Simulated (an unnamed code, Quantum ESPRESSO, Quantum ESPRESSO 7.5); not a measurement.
# 2H-TaSSe, 1 layer: response to a perpendicular field

Aim: how 2H-TaSSe, 1 layer screens a field along its normal, and what the field does to its bands.

Main program and level: Quantum ESPRESSO 7.5; plane-wave DFT, PBE, GBRV ultrasoft pseudopotentials (geometry and cross-check by the unnamed code with PAW datasets; geometry under PBE).

## (1) The starting structure

The cell holds 3 atoms: 1 Se, 1 Ta and 1 S. Its edges and angles: a = 3.405 Å, b = 3.405 Å, c = 20.625 Å, α = 90.0°, β = 90.0°, γ = 120.0°. It derives from TaSSe. Vacuum lies along c.

As a file:

```cif
data_structure
_symmetry_space_group_name_H-M 'P 1'
_symmetry_Int_Tables_number 1
_cell_length_a 3.4050
_cell_length_b 3.4050
_cell_length_c 20.6245
_cell_angle_alpha 90.000
_cell_angle_beta 90.000
_cell_angle_gamma 120.000
_cell_volume 207.09
loop_
_atom_site_label
_atom_site_type_symbol
_atom_site_fract_x
_atom_site_fract_y
_atom_site_fract_z
_atom_site_occupancy
Se1 Se 0.33333 0.66667 0.41213 1
Ta2 Ta 0.00000 0.00000 0.50537 1
S3 S 0.33333 0.66667 0.58787 1
```

This sheet is a model structure: its symmetry is held, and its stability is not tested here.

This run has no spin polarisation although its electron count is odd. A spin-polarised state was not tried and may lie lower.

## (2) Relaxation with the unnamed code

A relaxation in the unnamed code fixes the structure of this slab for the runs on it.

input.yaml reads:

```yaml
crystal:
  lattice:
    - [3.405, 0.0, 0.0]
    - [-1.7025, 2.9488164999, 0.0]
    - [0.0, 0.0, 20.6245384144]
  atoms:
    - { symbol: Se, position: [0.3333333333, 0.6666666667, 0.4121304356] }
    - { symbol: Ta, position: [0.0, 0.0, 0.5053675747] }
    - { symbol: S, position: [0.3333333333, 0.6666666667, 0.5878695644] }
kpoints:
  mp_grid: { grid: [12, 12, 1] }
hamiltonian:
  xc: pbe
scf:
  occupations: { method: fermi_dirac, width: 0.05 }
  convergence: { dr2_threshold: 1.0e-08 }
efield:
  axis: 3
  dipole_correction: true
  ramp_position: 0.97
  ramp_width: 0.04
relax:
  f_tol: 0.01
  cell: { fix: [c, alpha, beta] }
output:
  write_potential: true
  write_density: true
  volumetric_format: npy
```

On the command line:

```bash
$ dft run input.yaml --threads 4 --pin off --max-ram 8192MiB --backend cpu --events-out ev --progress --plain --runs-dir out
```

Numbers of over 12 decimals in the logs are rounded to 6 here.

Log:

```text
Warning: relax.cell: scf.convergence.dr2_threshold = 1e-8 eV is looser than the 3e-10 eV advised for a relaxation that steers and ends on the stress (1e-10 eV for each atom of the cell: 3). What an SCF threshold leaves in a stress goes as its square root, and in the free energy as the threshold itself, and one threshold admits the most on a small cell: [figures from the program's tests cut] Set scf.convergence.dr2_threshold to 3e-10 eV or tighter. The threshold is an SCF's pass mark: one that does not reach it within its budget of iterations ends unconverged, or closes short of it on a stop that the run arms, and scf.convergence.dr2_threshold's page says what that costs each kind of run
Engine: dft, x86_64-unknown-linux-gnu
Pseudopotentials: kind: paw
Pseudopotential: Se, paw, valence charge 16, recommended cutoff 420 eV (normal), Se.paw
Pseudopotential: Ta, paw, valence charge 13, recommended cutoff 420 eV (normal), Ta.paw
Pseudopotential: S, paw, valence charge 6, recommended cutoff 420 eV (normal), S.paw
Functional definition: PBE
  parameter kappa = 0.804
  parameter beta = 0.066725
  exchange = pbe_x(kappa = kappa, mu = beta*pi^2/3)
  correlation = pbe_c(beta = beta)
Crystal: 3 atoms, lattice volume = 207.085 Å³
Basis set: ecut = 420 eV, 4077 PW (Γ), exchange–correlation on 48×48×288 points (8 copies of the dense FFT grid, shifted against one another)
Bands: 22, of which v1, the nominal top of the filled ones, is band 18 counted from 1 (17 counted from 0)
Symmetry: 6 space group operations
Space group: P3m1 (ITA 156), of the structure as read, at distance tolerance 5.9e-5 Å
k-points: 19 of 144 (time reversal used)
Non-local potential: Se, projectors of the file, l = 0: 2, l = 1: 2, l = 2: 3, l = 3: 1
Non-local potential: Ta, projectors of the file, l = 0: 3, l = 1: 2, l = 2: 2, l = 3: 1
Non-local potential: S, projectors of the file, l = 0: 2, l = 1: 2, l = 2: 2
PAW form: soft (Blöchl's): semilocal exchange-correlation on the pseudo side does not see the compensation charge
PAW one-centre angular grid: Se, 590 points (default); XC on 64 Gauss nodes
PAW one-centre angular grid: Ta, 590 points (default); XC on 64 Gauss nodes
PAW one-centre angular grid: S, 110 points (default); XC on 64 Gauss nodes
Initial density: superposition of atomic densities (neutral atoms: chi_scale 0, normalization atom), corrected by the library's trained network
Initial wavefunctions: pseudopotential atomic-orbital guess
Functional: x = pbe(κ = 0.804, μ = 0.219515), c = pbe(β = 0.066725)
SCF iter   1: F=—  HF=-16305.706891 eV  |F-HF|=—  |Δ(HF+E_count)|=         —  Δρ=4.09e-3  dr2=2.84e-1  ethr=1.77e-3  p=-0.053 e·Å  D=-4.67e-2 V/Å  ΔV_dip=0.96 eV  dr2_dipole=6.50e-2  V_vac-E_F(+/−)=5.69/4.72 eV  ⟨swp⟩=8.5  Hψ=2194  notcnv=0
efield: sawtooth ramp at fractional position 0.9700 (set: `efield.ramp_position`, or a place that a band, a saddle search or an elastic batch's reference lends), width 0.0400; the density the first Hamiltonian is built on has a dipole p = -0.053 e·Å; the dipole correction subtracts the counter field D = -4.67e-2 V/Å, which shifts the + side's vacuum level by +0.96 eV against the − side's; the planar-averaged density in the ramp window peaks in size at 2.1e-5 e/Å³
preconditioner: auto → LDOS  [metal: Δε(μ)=0.049 eV  Ē_g=7.775 eV  σ=0.050 eV  W_gap=0.24  n_scr=12 (ndim 8)  ℏωp=10.6 eV  f_vac=0.657  D(μ)=3.11/eV (n_scr^D=10)  β→1.0]
SCF iter   2: F=—  HF=-16305.691948 eV  |F-HF|=—  |Δ(HF+E_count)|=   1.49e-2  Δρ=2.15e-3  dr2=2.14e-2  ethr=8.11e-4  p=-0.015 e·Å  D=-1.33e-2 V/Å  ΔV_dip=0.27 eV  dr2_dipole=8.95e-4  V_vac-E_F(+/−)=5.74/5.47 eV  ⟨swp⟩=2.0  Hψ=665  notcnv=0
SCF iter   3: F=—  HF=-16305.688231 eV  |F-HF|=—  |Δ(HF+E_count)|=   3.72e-3  Δρ=1.03e-3  dr2=1.17e-2  ethr=6.11e-5  p=-0.030 e·Å  D=-2.61e-2 V/Å  ΔV_dip=0.54 eV  dr2_dipole=2.27e-3  V_vac-E_F(+/−)=5.74/5.20 eV  ⟨swp⟩=2.3  Hψ=721  notcnv=0
SCF iter   4: F=—  HF=-16305.687515 eV  |F-HF|=—  |Δ(HF+E_count)|=   7.17e-4  Δρ=4.13e-4  dr2=2.20e-3  ethr=3.34e-5  p=-0.027 e·Å  D=-2.35e-2 V/Å  ΔV_dip=0.49 eV  dr2_dipole=3.92e-4  V_vac-E_F(+/−)=5.73/5.24 eV  ⟨swp⟩=1.9  Hψ=512  notcnv=0
SCF iter   5: F=—  HF=-16305.687449 eV  |F-HF|=—  |Δ(HF+E_count)|=   6.59e-5  Δρ=1.15e-4  dr2=7.67e-5  ethr=6.28e-6  p=-0.025 e·Å  D=-2.21e-2 V/Å  ΔV_dip=0.46 eV  dr2_dipole=1.01e-5  V_vac-E_F(+/−)=5.73/5.28 eV  ⟨swp⟩=1.6  Hψ=435  notcnv=0
SCF iter   6: F=—  HF=-16305.687424 eV  |F-HF|=—  |Δ(HF+E_count)|=   2.43e-5  Δρ=3.84e-5  dr2=3.92e-6  ethr=2.19e-7  p=-0.025 e·Å  D=-2.17e-2 V/Å  ΔV_dip=0.45 eV  dr2_dipole=1.94e-7  V_vac-E_F(+/−)=5.73/5.28 eV  ⟨swp⟩=2.0  Hψ=550  notcnv=0
SCF iter   7: F=—  HF=-16305.687416 eV  |F-HF|=—  |Δ(HF+E_count)|=   8.41e-6  Δρ=9.42e-6  dr2=3.06e-7  ethr=1.12e-8  p=-0.025 e·Å  D=-2.18e-2 V/Å  ΔV_dip=0.45 eV  dr2_dipole=2.99e-10  V_vac-E_F(+/−)=5.73/5.28 eV  ⟨swp⟩=2.2  Hψ=601  notcnv=0
SCF iter   8: F=—  HF=-16305.687416 eV  |F-HF|=—  |Δ(HF+E_count)|=   2.63e-7  Δρ=3.67e-6  dr2=5.09e-8  ethr=8.75e-10  p=-0.025 e·Å  D=-2.18e-2 V/Å  ΔV_dip=0.45 eV  dr2_dipole=1.51e-9  V_vac-E_F(+/−)=5.73/5.28 eV  ⟨swp⟩=2.1  Hψ=596  notcnv=0
SCF iter   9: F=-16305.687416 eV  HF=-16305.687416 eV  |F-HF|=1.91e-8  |Δ(HF+E_count)|=   1.52e-8  Δρ=1.04e-6  dr2=3.56e-9  ethr=2.86e-11  p=-0.025 e·Å  D=-2.18e-2 V/Å  ΔV_dip=0.45 eV  dr2_dipole=1.32e-10  V_vac-E_F(+/−)=5.73/5.28 eV  ⟨swp⟩=10.0  Hψ=2838  notcnv=0
SCF 1 converged in 9 iterations: F = -16305.687416 eV  dr2 = 3.56e-9
  greatest PAW one-centre occupation: 1.000 electrons in one spin orbital (limit 2), on the Se atom at site 0 (counted from 0), in its partial waves of l = 2
relax step   1: F+E_penalty+E_count = -16305.68741635 eV  Δ(F+E_penalty+E_count) = +0.000e0 eV  max|allowed force component| = 2.525e0 eV/Å  Δτ_max = 0.0000 Å  P = -3.584 GPa  Ω = 207.085 Å³  fix = [c, alpha, beta]  reactions: c -7.012 GPa  (9 SCF iters, accepted)
Crystal: 3 atoms, lattice volume = 205.953 Å³
Basis set: ecut = 420 eV, 4053 PW (Γ), exchange–correlation on 48×48×288 points (8 copies of the dense FFT grid, shifted against one another)
Initial density: handed on by an earlier stage of this run
Initial wavefunctions: those handed on with the density
iter 1 solved again at ethr=8.22e-4 eV; its pass at ethr=3.10e-3 eV (dr2=2.88e-1 eV) is discarded
SCF iter   1: F=—  HF=-16306.261833 eV  |F-HF|=—  |Δ(HF+E_count)|=         —  Δρ=7.55e-3  dr2=2.95e-1  ethr=8.22e-4  p=-0.025 e·Å  D=-2.18e-2 V/Å  ΔV_dip=0.45 eV  dr2_dipole=2.43e-4  V_vac-E_F(+/−)=5.99/5.54 eV  ⟨swp⟩=1.0  Hψ=2631  notcnv=0
[...]
SCF iter   3: F=—  HF=-16306.216245 eV  |F-HF|=—  |Δ(HF+E_count)|=   1.16e-4  Δρ=5.93e-5  dr2=3.25e-5  ethr=1.89e-6  p=-0.015 e·Å  D=-1.33e-2 V/Å  ΔV_dip=0.28 eV  dr2_dipole=6.93e-6  V_vac-E_F(+/−)=5.74/5.46 eV  ⟨swp⟩=2.0  Hψ=540  notcnv=0
SCF iter   4: F=—  HF=-16306.216193 eV  |F-HF|=—  |Δ(HF+E_count)|=   5.15e-5  Δρ=1.50e-5  dr2=1.23e-6  ethr=9.27e-8  p=-0.015 e·Å  D=-1.31e-2 V/Å  ΔV_dip=0.27 eV  dr2_dipole=1.63e-7  V_vac-E_F(+/−)=5.74/5.47 eV  ⟨swp⟩=2.1  Hψ=558  notcnv=0
SCF iter   5: F=—  HF=-16306.216180 eV  |F-HF|=—  |Δ(HF+E_count)|=   1.32e-5  Δρ=5.47e-6  dr2=9.78e-8  ethr=3.51e-9  p=-0.015 e·Å  D=-1.31e-2 V/Å  ΔV_dip=0.27 eV  dr2_dipole=1.45e-8  V_vac-E_F(+/−)=5.74/5.47 eV  ⟨swp⟩=2.8  Hψ=764  notcnv=0
SCF iter   6: F=-16306.216180 eV  HF=-16306.216180 eV  |F-HF|=2.60e-8  |Δ(HF+E_count)|=   1.74e-7  Δρ=1.65e-6  dr2=4.90e-9  ethr=2.86e-11  p=-0.015 e·Å  D=-1.30e-2 V/Å  ΔV_dip=0.27 eV  dr2_dipole=7.08e-11  V_vac-E_F(+/−)=5.74/5.47 eV  ⟨swp⟩=10.4  Hψ=2950  notcnv=0
SCF 3 converged in 6 iterations: F = -16306.216180 eV  dr2 = 4.90e-9
relax step   3: F+E_penalty+E_count = -16306.21618005 eV  Δ(F+E_penalty+E_count) = -4.251e-3 eV  max|allowed force component| = 9.341e-2 eV/Å  Δτ_max = 0.0097 Å  P = -0.061 GPa  Ω = 207.517 Å³  energy of the carried Pulay correction = -1.760e-5 eV  fix = [c, alpha, beta]  reactions: c -0.050 GPa  (6 SCF iters, accepted)
[...]
relax step   4: F+E_penalty+E_count = -16306.21645868 eV  Δ(F+E_penalty+E_count) = -2.786e-4 eV  max|allowed force component| = 1.400e-2 eV/Å  Δτ_max = 0.0033 Å  P = +0.020 GPa  Ω = 207.145 Å³  energy of the carried Pulay correction = -2.442e-6 eV  fix = [c, alpha, beta]  reactions: c +0.011 GPa  (6 SCF iters, accepted)
[...]
relax step   5: F+E_penalty+E_count = -16306.21646739 eV  Δ(F+E_penalty+E_count) = -8.716e-6 eV  max|allowed force component| = 2.714e-4 eV/Å  Δτ_max = 0.0004 Å  P = -0.000 GPa  Ω = 207.262 Å³  energy of the carried Pulay correction = -7.217e-6 eV  fix = [c, alpha, beta]  reactions: c -0.001 GPa  (5 SCF iters, accepted)
Initial wavefunctions: pseudopotential atomic-orbital guess (no wavefunctions were taken with the density)
iter 1 solved again at ethr=1.07e-7 eV; its pass at ethr=3.10e-3 eV (dr2=3.75e-5 eV) is discarded
SCF iter   1: F=—  HF=-16306.215584 eV  |F-HF|=—  |Δ(HF+E_count)|=         —  Δρ=6.52e-5  dr2=1.88e-7  ethr=1.07e-7  p=-0.014 e·Å  D=-1.22e-2 V/Å  ΔV_dip=0.25 eV  dr2_dipole=8.72e-10  V_vac-E_F(+/−)=5.72/5.47 eV  ⟨swp⟩=4.4  Hψ=3792  notcnv=0
efield: sawtooth ramp at fractional position 0.9700 (set: `efield.ramp_position`, or a place that a band, a saddle search or an elastic batch's reference lends), width 0.0400; the density the first Hamiltonian is built on has a dipole p = -0.014 e·Å; the dipole correction subtracts the counter field D = -1.22e-2 V/Å, which shifts the + side's vacuum level by +0.25 eV against the − side's; the planar-averaged density in the ramp window peaks in size at 8.4e-6 e/Å³
preconditioner: auto → LDOS  [metal: Δε(μ)=0.063 eV  Ē_g=8.418 eV  σ=0.050 eV  W_gap=0.30  n_scr=12 (ndim 8)  ℏωp=10.6 eV  f_vac=0.673  D(μ)=2.54/eV (n_scr^D=8)  β→1.0]
SCF iter   2: F=—  HF=-16306.216477 eV  |F-HF|=—  |Δ(HF+E_count)|=   8.93e-4  Δρ=1.00e-6  dr2=9.32e-9  ethr=2.86e-11  p=-0.014 e·Å  D=-1.22e-2 V/Å  ΔV_dip=0.25 eV  dr2_dipole=1.58e-9  V_vac-E_F(+/−)=5.72/5.47 eV  ⟨swp⟩=12.1  Hψ=3769  notcnv=0
SCF iter   3: F=-16306.216477 eV  HF=-16306.216477 eV  |F-HF|=3.76e-8  |Δ(HF+E_count)|=   3.20e-8  Δρ=5.95e-7  dr2=1.19e-9  ethr=2.66e-11  p=-0.014 e·Å  D=-1.22e-2 V/Å  ΔV_dip=0.25 eV  dr2_dipole=7.63e-12  V_vac-E_F(+/−)=5.72/5.47 eV  ⟨swp⟩=7.6  Hψ=2752  notcnv=0
SCF 6 converged in 3 iterations: F = -16306.216477 eV  dr2 = 1.19e-9
relax step   6: F+E_penalty+E_count = -16306.21647684 eV  Δ(F+E_penalty+E_count) = -9.448e-6 eV  max|allowed force component| = 2.579e-4 eV/Å  Δτ_max = 0.0000 Å  P = +0.001 GPa  Ω = 207.262 Å³  fix = [c, alpha, beta]  reactions: c +0.000 GPa  stress off target by 7.40e-4 GPa on what of the cell is left free  SCF on the basis re-selected at this cell (its energy is not comparable with the rows above)  (3 SCF iters)
basis re-selected at this cell: Δ(F+E_penalty+E_count) = -9.448e-6 eV, ΔP = +0.001 GPa vs the last step (what re-selecting the basis moved, of the pressure what is left beyond the Pulay correction that the steps carried, after the strain that the cell walked since its last selection, with what the two solves' SCF thresholds leave and, on support functions, any second-order correction that the steps lacked; it is no m [...]
WARN: The input density's exchange-correlation potential varies sharply where the density is thin. Do not read a vacuum level from v_tot or v_xc, or from such a field of the output density. On a cell that repeats whose density bears no net charge and no dipole along the vacuum's axis use v_es (v_loc + v_h of the components); under efield.dipole_correction with no amplitude use v_es + v_field, which holds any external [...]
SCF converged after 3 iterations
Free energy (F): -16306.216477 eV
Harris-Foulkes:  -16306.216477 eV  (|F-HF|=3.76e-8)
Internal energy: -16306.195587 eV  (E = F + TS)
E sigma→0 (E₀):  -16306.206032 eV
Entropy (-TS):   -0.020890 eV (-6.963 meV/atom)
Fermi energy:    -0.786744 eV
Dipole field:    D = -0.012242 V/Å  (p = -0.014022 e·Å, saw-weighted, corrected)
Work function:   Φ+ = 5.7240 eV   Φ− = 5.4715 eV
Levels:          The Fermi level and band energies are counted from a zero that moves with the ramp; work functions are not
--- Per-component energies (eV) ---
  E_band       = -928.973056
  E_kinetic    = 590.980578
  E_local      = -26262.795750  (includes V_loc(G=0)·N_el)
  E_nonlocal   = -553.301751
  E_hartree    = 12792.467198
  E_xc         = -419.952149
  E_vxc        = -389.853777  (∫ρ·V_xc dr)
  E_paw        = -10908.033810  (= ΣΔE_a)
  E_vpaw       = 101.154119  (= ΣTr[D̂ρ^β])
  E_aug_tail   = -0.000429  (compensation charges beyond the density's cutoff)
  E_efield     = 0.000086  (sawtooth field / dipole correction)
  E_vefield    = -0.091786  (∫n·V_field dr)
  E_ewald      = 8454.440440
  E_smearing   = -0.020890  (= −TS)
  E_closure    = -0.000000  (closes the sum)
  Σ components = -16306.216477   (vs F -16306.216477, Δ=0.00e0)
--- Forces (eV/Å), atoms counted from 1 ---
  atom   1  Se     0.00000000    -0.00000000    -0.00025989
  atom   2  Ta     0.00000000    -0.00000000     0.00013174
  atom   3  S      0.00000000    -0.00000000     0.00012217
  max |Σ_I F_I| component: 5.99e-6 eV/Å
--- Stress (GPa, compression-positive) ---
        0.000740       0.000000       0.000000
        0.000000       0.000740       0.000000
        0.000000       0.000000       0.000460
  P = ⅓ Tr σ = 0.0006 GPa (0.006 kbar)
--- Band table (eV; the first three rows and the last of 19) ---
  k-point 0: bands = [... 14 lower, -2.4341, -1.7091, -1.7091, 0.1308, 2.3886, 2.3886, 2.5145, 2.5145]
  k-point 1: bands = [... 14 lower, -2.5840, -1.8316, -1.7678, 0.0383, 2.1867, 2.3835, 2.4260, 2.5940]
  k-point 2: bands = [... 14 lower, -3.1010, -2.0556, -1.9057, -0.2982, 1.9117, 2.2642, 2.4219, 3.0526]
  k-point 18: bands = [... 14 lower, -4.2378, -3.5596, -2.5334, -0.1786, 1.3753, 3.1563, 3.5589, 4.6541]
--- Relaxed structure (5 steps of the walk, 5 accepted, 1 SCFs on fresh bases) ---
  F+E_penalty+E_count = -16306.21647684 eV   max|allowed force component| = 2.579e-4 eV/Å   (the final SCF, on the basis selected at the relaxed cell)
  cell:  # Å, volume = 207.2622 Å³
    - [3.406455, 0.0, 0]
    - [-1.703228, 2.950077, 0]
    - [0, 0, 20.6245384144]
  atoms:
    - { symbol: Se, position: [0.333333, 0.666667, 0.421639] }
    - { symbol: Ta, position: [0, -3.700743415524894e-17, 0.505313] }
    - { symbol: S, position: [0.333333, 0.666667, 0.578415] }
```

Wall time 8.6 s (4 threads of Intel Xeon Platinum 8488C (Sapphire Rapids), shared host); peak memory 0.58 GiB; 31 s of CPU time.

The steps of the relaxation:

```tsv
step	energy less that of the first step (eV)	largest force component (eV/Å)	pressure (GPa)	volume (Å³)
1	0.0000	2.5249	-3.58	207.09
2	-0.5245	0.3981	0.15	205.95
3	-0.5288	0.0934	-0.06	207.52
4	-0.5290	0.0140	0.02	207.15
5	-0.5291	0.0003	0.00	207.26
6*	-0.5291	0.0003	0.00	207.26
```

Relaxation steps marked * repeat the geometry before them on a plane-wave basis chosen anew for their cell, so energy and pressure can jump there.

Forces are held to the 6 operations that the run works with; a distortion that breaks them can't arise in this run.

```tsv
cell as run	before	after	change
a (Å)	3.405	3.406	+0.0 %
b (Å)	3.405	3.406	+0.0 %
```

The atoms that moved most (Å, along periodic axes as changes of fractional coordinates times the final cell, across vacuum about the mean position):

```tsv
atom	dx	dy	dz	length
Se1	0.000	0.000	0.196	0.196
S3	0.000	0.000	-0.195	0.195
```

Final coordinates:

```
Se Ta S
1.0
     3.40646    0.00000    0.00000
    -1.70323    2.95008    0.00000
     0.00000    0.00000   20.62454
Se Ta S
1 1 1
Direct
  0.33333 0.66667 0.42164
  0.00000 0.00000 0.50531
  0.33333 0.66667 0.57842
```

Numbers from this step:

* free energy: -16306.2165 eV
* energy at zero smearing: -16306.2060 eV
* smearing term TS: 0.02089 eV
* Fermi energy: -0.7867 eV
* symmetry operations: 6
* work function of the upper face: 5.724 eV
* work function of the lower face: 5.471 eV
* dipole along the normal: -0.01402 e·Å

(Continued in part 2 of 6.)

[Logs are printed without paths, hosts, clocks, repeated set-up lines and the standing remarks that a program may print on its own settings, such as how far it seeks lower states.]

[Hosts, paths, dates, database ids (printed as entryN), source tags and the programs' standing remarks are cut or masked in the printed files.]

[Maps of the electrostatic potential energy from the unnamed code leave out the sawtooth potential of an applied field or a dipole correction, so their vacuum need not be flat; planar profiles and work functions include it.]
